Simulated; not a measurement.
# Sensitivity of the G0W0 gap of HfS2/HfS2 (1T bilayer)

A base run on HfS2/HfS2 (1T bilayer), then changed inputs.

Program: an electronic-structure code. Level of theory: G0W0 on PBEsol, plane waves, PAW; PAW set soft_1. Results are calculated unless marked as measured.

## Step 1: The starting structure

The cell holds 6 atoms: 2 Hf and 4 S. Cell: a = 3.564 Å, b = 3.564 Å, c = 40.200 Å, α = 90.0°, β = 90.0°, γ = 120.0°. Regions: layer 1 (HfS2), 3 atoms (1 Hf and 2 S); layer 2 (HfS2), 3 atoms (1 Hf and 2 S). Vacuum lies along c.

The structure was relaxed with PBEsol-D3(BJ). The runs that relaxed it are not among those shown. Spin-orbit coupling is left out unless a step names it. The Coulomb interaction is cut off across the vacuum.

## Step 2: The base run: 6×6×1 mesh, 652 empty bands, screening to 75 eV, PAW set soft_1 files

G0W0 replaces the xc potential by the self-energy, built once from these orbitals. Only a window of levels is corrected, while the sums run over the empty bands that the input names. This step takes PAW set soft_1 files.

input.yaml

```yaml
crystal:
  lattice:
    - [3.5640158242, 0.0, 0.0]
    - [-1.7820079121, 3.0865282433, 0.0]
    - [0.0, 0.0, 40.2]
  atoms:
    - { symbol: Hf, position: [0.0, 0.0, 0.4303632353] }
    - { symbol: S, position: [0.3333333333, 0.6666666667, 0.4665628858] }
    - { symbol: S, position: [0.6666666667, 0.3333333333, 0.3941438441] }
    - { symbol: Hf, position: [0.0, 0.0, 0.5696367647] }
    - { symbol: S, position: [0.3333333333, 0.6666666667, 0.6058561559] }
    - { symbol: S, position: [0.6666666667, 0.3333333333, 0.5334371142] }
  periodic: [true, true, false]
kpoints:
  mp_grid: { grid: [6, 6, 1] }
hamiltonian:
  xc: pbesol
  pseudopotentials: { kind: paw, paw: { folder: soft_1 }, xc_functional: pbe }
scf:
  occupations: { method: fixed }
  convergence: { dr2_threshold: 1.0e-10 }
gw:
  n_empty_bands: 652
  ecut_chi: 75.0
  qp_bands: [v2, c2]
  qp_kpoints: band_edges
  screening: { model: contour_deformation }
```

Launch:

```
$ dft run input.yaml --threads 8 --pin off --max-ram 17510MiB --backend cpu --events-out ev --progress --plain --runs-dir out
```

Numbers of over 12 decimals in the logs are rounded to 6 here.

What it wrote:

```text
Engine: dft, aarch64-unknown-linux-gnu
Pseudopotentials: kind: paw
Pseudopotential: Hf, paw, valence charge 26, recommended cutoff 420 eV (normal), soft_1/Hf.paw
Pseudopotential: S, paw, valence charge 6, recommended cutoff 420 eV (normal), soft_1/S.paw
Functional definition: PBEsol
  exchange = pbesol_x
  correlation = pbesol_c
Crystal: 6 atoms, lattice volume = 442.218 Å³
Basis set: ecut = 420 eV, 8505 PW (Γ)
Bands: 46, of which v1, the nominal top of the filled ones, is band 38 counted from 1 (37 counted from 0)
Symmetry: 12 space group operations
Space group: P-3m1 (ITA 164), of the structure as read, at distance tolerance 7.6e-5 Å
k-points: 7 of 36
Non-local potential: Hf, projectors of the file, l = 0: 3, l = 1: 2, l = 2: 2, l = 3: 3
Non-local potential: S, projectors of the file, l = 0: 2, l = 1: 2, l = 2: 1
PAW form: soft (Blöchl's): semilocal exchange-correlation on the pseudo side does not see the compensation charge
PAW frozen core: Hf, regenerated for the run's functional, and the local potential with it (the file was generated under x = pbe(κ = 0.804, μ = 0.219515), c = pbe(β = 0.066725))
PAW frozen core: S, regenerated for the run's functional, and the local potential with it (the file was generated under x = pbe(κ = 0.804, μ = 0.219515), c = pbe(β = 0.066725))
PAW one-centre angular grid: Hf, 590 points (default); XC on 64 Gauss nodes
PAW one-centre angular grid: S, 110 points (default); XC on 64 Gauss nodes
Initial density: superposition of atomic densities (neutral atoms: chi_scale 0, normalization atom)
Initial wavefunctions: pseudopotential atomic-orbital guess
Functional: x = pbesol(κ = 0.804, μ = 0.123457), c = pbesol(β = 0.046)
SCF iter   1: F=—  HF=-34748.135151 eV  |F-HF|=—  |Δ(HF+E_count)|=         —  Δρ=2.69e-2  dr2=4.75e0  ethr=3.10e-3  ⟨swp⟩=7.0  Hψ=1596  notcnv=0  defer=39
preconditioner: auto → Resta (q_TF=auto, 2.034 Å⁻¹)  ε∞=2.4  [insulator: Δε(μ)=1.751 eV  Ē_g=11.573 eV  n_scr=26 (ndim 8)  ℏωp=13.7 eV  f_vac=0.701  ε∞_Penn≈2.4  vacuum switching on, ρ_ref=9.7e-3 e/Å³]
SCF iter   2: F=—  HF=-34746.714518 eV  |F-HF|=—  |Δ(HF+E_count)|=    1.42e0  Δρ=1.06e-2  dr2=5.57e-1  ethr=3.10e-3  ⟨swp⟩=4.1  Hψ=754  notcnv=0  defer=39
SCF iter   3: F=—  HF=-34746.605566 eV  |F-HF|=—  |Δ(HF+E_count)|=   1.09e-1  Δρ=5.17e-3  dr2=1.11e-1  ethr=7.33e-4  ⟨swp⟩=3.3  Hψ=734  notcnv=0  defer=40
SCF iter   4: F=—  HF=-34746.598250 eV  |F-HF|=—  |Δ(HF+E_count)|=   7.32e-3  Δρ=2.35e-3  dr2=1.50e-2  ethr=1.46e-4  ⟨swp⟩=3.4  Hψ=716  notcnv=0  defer=42
SCF iter   5: F=—  HF=-34746.599935 eV  |F-HF|=—  |Δ(HF+E_count)|=   1.69e-3  Δρ=5.27e-4  dr2=1.38e-3  ethr=1.98e-5  ⟨swp⟩=3.4  Hψ=731  notcnv=0  defer=42
[...]
E_paw        = -17523.458030  (= ΣΔE_a)
  E_vpaw       = -165.290765  (= ΣTr[D̂ρ^β])
  E_aug_tail   = 0.000176  (compensation charges beyond the density's cutoff)
  E_ewald      = 149937.217246
  E_core_change = 2.749910  (= ΣΔE_core)
  E_smearing   = -0.000000  (= −TS)
  E_closure    = -0.000000  (closes the sum)
  Σ components = -34746.598816   (vs F -34746.598816, Δ=0.00e0)
--- Band table (eV; the first three rows and the last of 7) ---
  k-point 0: bands = [... 34 lower, -6.3240, -6.3240, -6.1953, -6.1953, -4.3166, -4.3166, -4.2757, -4.2757, ... 4 higher]
  k-point 1: bands = [... 34 lower, -7.1053, -6.9822, -6.8124, -6.4787, -4.4832, -4.4541, -3.4690, -3.4544, ... 4 higher]
  k-point 2: bands = [... 34 lower, -7.6121, -7.4479, -7.2470, -6.9918, -5.0812, -5.0079, -2.5283, -2.4496, ... 4 higher]
  k-point 6: bands = [... 34 lower, -8.4103, -8.1611, -8.1611, -7.9977, -3.5376, -3.3999, -2.8433, -2.8433, ... 4 higher]
--- G₀W₀: contour deformation, 7 samples at zero and on the imaginary axis and 1 off it, 36 q-points, 652 empty bands' worth ---
  eigenvalues of the whole cell's RPA ε∞ on this k-mesh (on a slab, of 1 + 4πα/V) = 1.2314, 4.6868, 4.6868; static W/v taken at q = 0 is 0.388203
  bands read: the sum over 690 bands ends inside a degenerate multiplet in 1 slot, whose members it reads at an even weight; the widest, k=6: bands 690 to 691 (counted from 1) at 1/2 each
  gw.qp_kpoints: band_edges: 4 of 7 stored k-points solved, in 1 pass; an edge of the gap read off the rows below is read off those points alone
    valence top: of the k-points left out ik 4 came nearest to being solved in a further pass, in band 38 (counted from 1, as in the quasiparticle table): it holds the edge there only if its correction is more favourable than any solved in that band by at least 0.688 eV; those differ by 0.078 eV
    conduction bottom: of the k-points left out ik 5 came nearest to being solved in a further pass, in band 39 (counted from 1, as in the quasiparticle table): it holds the edge there only if its correction is more favourable than any solved in that band by at least 0.948 eV; those differ by 0.148 eV
    ik  band        ε_KS         Σx   Σc(E_QP)       V_xc       Z   E_QP_lin       E_QP  E_QP is
     0    37     -6.1953   -18.7015     1.7967   -16.5087  0.7323    -6.5957    -6.5913  root
     0    38     -6.1953   -18.7015     1.7967   -16.5087  0.7323    -6.5957    -6.5913  root
     0    39     -4.3166   -10.8485    -4.5148   -16.1020  0.7362    -3.5581    -3.5779  root
     0    40     -4.3166   -10.8485    -4.5148   -16.1020  0.7362    -3.5581    -3.5779  root
     1    37     -6.8124   -18.1865     1.7409   -16.0662  0.7284    -7.1963    -7.1919  root
     1    38     -6.4787   -18.1126     1.9512   -15.7538  0.7242    -6.8914    -6.8863  root
     1    39     -4.4832   -10.5669    -4.2445   -15.4872  0.7380    -3.7915    -3.8074  root
     1    40     -4.4541   -10.5865    -4.2908   -15.5571  0.7364    -3.7579    -3.7744  root
[...]
3    37     -7.3001   -18.1505     2.2638   -15.4360  0.7148    -7.7584    -7.7507  root
     3    38     -7.2234   -18.7458     2.2779   -15.9939  0.7232    -7.7047    -7.6973  root
     3    39     -5.2955   -10.3783    -3.7338   -14.7027  0.7420    -4.6947    -4.7050  root
     3    40     -5.2115   -10.5368    -3.6919   -14.8225  0.7407    -4.6070    -4.6176  root
[key lines of the parts left out:]
SCF converged after 14 iterations
Free energy (F): -34746.598816 eV
Fermi energy:    -6.195290 eV
```

The job ended after 5.1 min (8 threads of Arm Neoverse V1, shared host; peak memory 8.6 GiB; 39 min of CPU time).

This step gave:

```yaml
bands_summed: 690
plane_waves_in_the_screening_matrix: 711
q_points_in_the_mesh: 36
g0w0_gap_on_the_mesh: 1.886 eV
k_of_the_valence_top: 0, 0, 0
k_of_the_conduction_bottom: 0, -0.5, 0
starting_gap_on_the_mesh: 0.8998 eV
z_at_the_valence_top: 0.7323
z_at_the_conduction_bottom: 0.7420
least_direct_g0w0_gap_on_the_computed_points: 2.953 eV
```

The gap on the mesh goes from 0.90 eV to 1.89 eV, a correction of +0.99 eV. Between the two edge states, bare exchange in place of the xc potential would open the gap by 6.52 eV, and correlation takes back 5.53 eV.

## Step 3: Variant: low screening cutoff

Edit input.yaml of step 2 so:

```diff
@@ -14,3 +14,3 @@
 kpoints:
-  mp_grid: { grid: [6, 6, 1] }
+  mp_grid: { grid: [3, 3, 1] }
 hamiltonian:
@@ -20,6 +20,5 @@
   occupations: { method: fixed }
-  convergence: { dr2_threshold: 1.0e-10 }
 gw:
-  n_empty_bands: 652
-  ecut_chi: 75.0
+  n_empty_bands: 1319
+  ecut_chi: 55
   qp_bands: [v2, c2]
```

What it wrote:

```text
[...]
Crystal: 6 atoms, lattice volume = 442.218 Å³
Basis set: ecut = 420 eV, 8505 PW (Γ)
Bands: 46, of which v1, the nominal top of the filled ones, is band 38 counted from 1 (37 counted from 0)
Symmetry: 12 space group operations
[...]
k-points: 3 of 9
[...]
SCF iter   1: F=—  HF=-34747.810430 eV  |F-HF|=—  |Δ(HF+E_count)|=         —  Δρ=2.80e-2  dr2=5.18e0  ethr=3.10e-3  ⟨swp⟩=7.0  Hψ=691  notcnv=0  defer=16
[...]
SCF iter  11: F=-34746.113058 eV  HF=-34746.113058 eV  |F-HF|=9.50e-9  |Δ(HF+E_count)|=   3.18e-7  Δρ=1.77e-6  dr2=2.19e-8  ethr=1.32e-10  ⟨swp⟩=27.7  Hψ=1118  notcnv=0
SCF 1 converged in 11 iterations: F = -34746.113058 eV  dr2 = 2.19e-8
[...]
NSCF: frozen V_eff on 3 k-points
G₀W₀ screening: q 1/3
[... further progress lines ...]
[...]
SCF converged after 11 iterations
Free energy (F): -34746.113058 eV
[...]
Internal energy: -34746.113058 eV  (E = F + TS)
E sigma→0 (E₀):  -34746.113058 eV
Fermi energy:    -6.148494 eV
[...]
--- Band table (eV) ---
  k-point 0: bands = [... 34 lower, -6.2777, -6.2777, -6.1485, -6.1485, -4.3518, -4.3518, -4.3116, -4.3116, ... 4 higher]
  k-point 1: bands = [... 34 lower, -7.5837, -7.4128, -7.2121, -6.9599, -5.1067, -5.0318, -2.5562, -2.4776, ... 4 higher]
  k-point 2: bands = [... 34 lower, -8.3892, -8.1408, -8.1408, -7.9668, -3.5790, -3.4462, -2.8601, -2.8601, ... 4 higher]
[...]
0    37     -6.1485   -19.0427     2.3284   -16.5103  0.7204    -6.3538    -6.3525  root
     0    38     -6.1485   -19.0427     2.3284   -16.5103  0.7204    -6.3538    -6.3525  root
     0    39     -4.3518   -10.5353    -5.0233   -16.1085  0.7235    -3.7904    -3.8020  root
     0    40     -4.3518   -10.5353    -5.0233   -16.1085  0.7235    -3.7904    -3.8020  root
     1    37     -7.2121   -18.6865     2.5006   -15.9083  0.7110    -7.4922    -7.4897  root
     1    38     -6.9599   -18.0211     2.2823   -15.5948  0.7134    -7.1046    -7.1039  root
     1    39     -5.1067   -10.0738    -4.3324   -14.7705  0.7301    -4.7383    -4.7424  root
     1    40     -5.0318   -10.1157    -4.3271   -14.8829  0.7282    -4.5854    -4.5918  root
```

The job ended after 3.5 min (8 threads; peak memory 9.6 GiB; 22 min of CPU time).

Against the base:

```csv
setting,base,variant
mesh,6×6×1,3×3×1
empty bands,652,1319
screening cutoff (eV),75.0,55
```

```csv
quantity,variant,base
starting gap on the mesh,1.042,0.900
G0W0 gap on the mesh,1.610,1.886
least direct G0W0 gap on the computed points,2.361,2.953
Z at the valence top,0.720,0.732
Z at the conduction bottom,0.730,0.742
```

## Step 4: Summary of results

| Quantity | Value |
| --- | --- |
| base | 1.89 eV, 5.1 min |
| low screening cutoff | 1.61 eV, 3.5 min |

**Reading.** Low screening cutoff: the gap moves by −0.28 eV; such settings are too crude to quote. The variant differs from the base in mesh, empty bands and screening cutoff together, so the change can't be laid to one of them. All runs here use a coarse mesh and modest cutoffs; they test settings and are not final values. The mesh in the plane is coarse for a sheet; gap and any exciton binding can still move on denser ones. The many-body steps are scalar-relativistic: spin-orbit coupling is not in them.

[Paths, hosts, dates, memory and timing lines, banners, echoed tables and standing remarks are left out of the program output.]

[Logs are printed without paths, hosts, clocks, repeated set-up lines and the standing remarks that a program may print on its own settings, such as how far it seeks lower states.]

[Runs of the session that timed out or met a known fault of the program may be left out.]

[Cells called generated may have been cut or substituted from an entry of the Crystallography Open Database or the Materials Project.]

[Hosts, paths, dates, database ids (printed as entryN), source tags and the programs' standing remarks are cut or masked in the printed files.]
